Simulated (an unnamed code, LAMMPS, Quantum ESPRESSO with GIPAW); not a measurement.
# From 27Al NMR to local structure in Al8Ba4O16

The model is an aluminate glass of 28 atoms, Al8Ba4O16, relaxed by DFT. Its 27Al parameters were calculated by GIPAW (PBE, shifts against aqueous Al3+), field gradients by PAW.

Simulated spectrum: 27Al fast MAS, 23.5 T (260.9 MHz), central transition to second order, lines broadened by 4 ppm; rigid lattice, with dipolar and J couplings and satellite transitions left out.

δ (ppm), intensity and a bar:
```
    102.4       0.00 
     99.7       0.00 
     97.0       0.00 
     94.3       0.00 
     91.6       0.01 
     88.9       0.01 
     86.1       0.06 ##
     83.4       0.20 ######
     80.7       0.24 #######
     78.0       0.48 ###############
     75.3       0.87 ##########################
     73.0       1.00 ##############################
     72.6       0.99 ##############################
     69.9       0.72 ######################
     67.2       0.65 ####################
     64.5       0.51 ###############
     61.8       0.26 ########
     59.0       0.11 ###
     56.3       0.03 #
     53.6       0.01 
     50.9       0.01 
     48.2       0.02 #
     45.5       0.09 ###
     42.8       0.39 ############
     41.0       0.53 ################
     40.1       0.50 ###############
     37.4       0.30 #########
     34.7       0.20 ######
     31.9       0.11 ###
     29.2       0.06 ##
     26.5       0.02 #
     23.8       0.01 
     21.1       0.00 
     18.4       0.00 
     15.7       0.00 
     13.0       0.00 
     10.3       0.00 
      7.8       0.00
```

Well-separated maxima, weaker and overlapping ones left out (ppm: height): 73.0: 1.00, 41.0: 0.53.

```tsv
line	δ_iso (ppm)	span on the shift scale (ppm)	|C_Q| (MHz)	η_Q
1	86.8	57.3	9.52	0.02
2	79.8	45.8	9.26	0.62
3	78.1	32.9	5.29	0.31
4	74.0	20.2	3.70	0.96
5	72.6	55.9	7.37	0.96
6	72.0	53.2	7.67	0.65
7	44.6	61.6	8.85	0.65
8	43.7	81.0	4.99	0.75
```

Q: Sort the Al atoms by their surroundings.

In the model: Al[4]: lines 1, 2, 3, 4, 5, 6; Al[5]: lines 7, 8. The classes stand apart in shift or in quadrupolar coupling.

```tsv
atom	surroundings	further	mean bond (Å)	bridge angle (°)	δ_iso (ppm)
Al2	Al[4]	next 5 Al (an anion bridges three) (a shared edge)	1.761	136	86.8
Al7	Al[4]	next 5 Al (an anion bridges three) (a shared edge)	1.768	111	79.8
Al5	Al[4]	next 4 Al (an anion bridges three)	1.790	150	78.1
Al3	Al[4]	next 5 Al (an anion bridges three)	1.793	141	74.0
Al8	Al[4]	next 5 Al (an anion bridges three)	1.789	140	72.6
Al4	Al[4]	next 6 Al (an anion bridges three)	1.829	-	72.0
Al6	Al[5]	next 4 Al (an anion bridges three) (a shared edge)	1.910	92	44.6
Al1	Al[5]	next 6 Al (an anion bridges three) (a shared edge)	1.887	113	43.7
```

Higher coordination shields Al: the mean shift drops by 33 ppm for each further neighbour. Over the 6 sites of class Al[4], δ_iso falls with the mean bond length, by 1.9 ppm for each 0.01 Å (correlation -0.82; few points, so a rough guide). The shares of structural units belong to this one small cell, cooled at 20 K/ps, and are not those of a real glass; strain and the lack of motion tend to raise C_Q of tetrahedral and modifier sites. Non-bridging oxygen on aluminium is rare in real glasses unless modifiers are in large excess, and a fast quench makes more of it. In tests on four oxide crystals this set-up gave field gradients 4 to 9 % above those of a second PAW code at oxygen, and 6 % below at Al in corundum. Spin-orbit coupling is missing, which matters for the heavy atoms and their light neighbours. The k mesh (2×2×2, shifted) is coarse and was not converged for this cell. The reference line of 27Al has a scatter of 4.0 ppm.

Measured cost of this study's runs, whether or not they are used above (PBE, BaAl2O4, 28 atoms, k-mesh 2×2×2), on shared hosts:

| program | run | cutoff | hardware | wall time |
| --- | --- | --- | --- | --- |
| unnamed code | SCF and fields at the nuclei | 420 eV | 8 threads of Arm Neoverse V1 | 6.2 s |

Each time is that of one step. Some steps read the files of earlier runs, which need not all be listed here.

[Logs are printed without paths, hosts, clocks, repeated set-up lines and the standing remarks that a program may print on its own settings, such as how far it seeks lower states.]

[Hosts, paths, dates, database ids (printed as entryN), source tags and the programs' standing remarks are cut or masked in the printed files.]

[Where a shifted k mesh is named, it is that of the shielding runs; field gradients and relaxations by the unnamed code can have run on the unshifted mesh.]

[This study's Quantum ESPRESSO runs used a patched development version (8.0dev).]
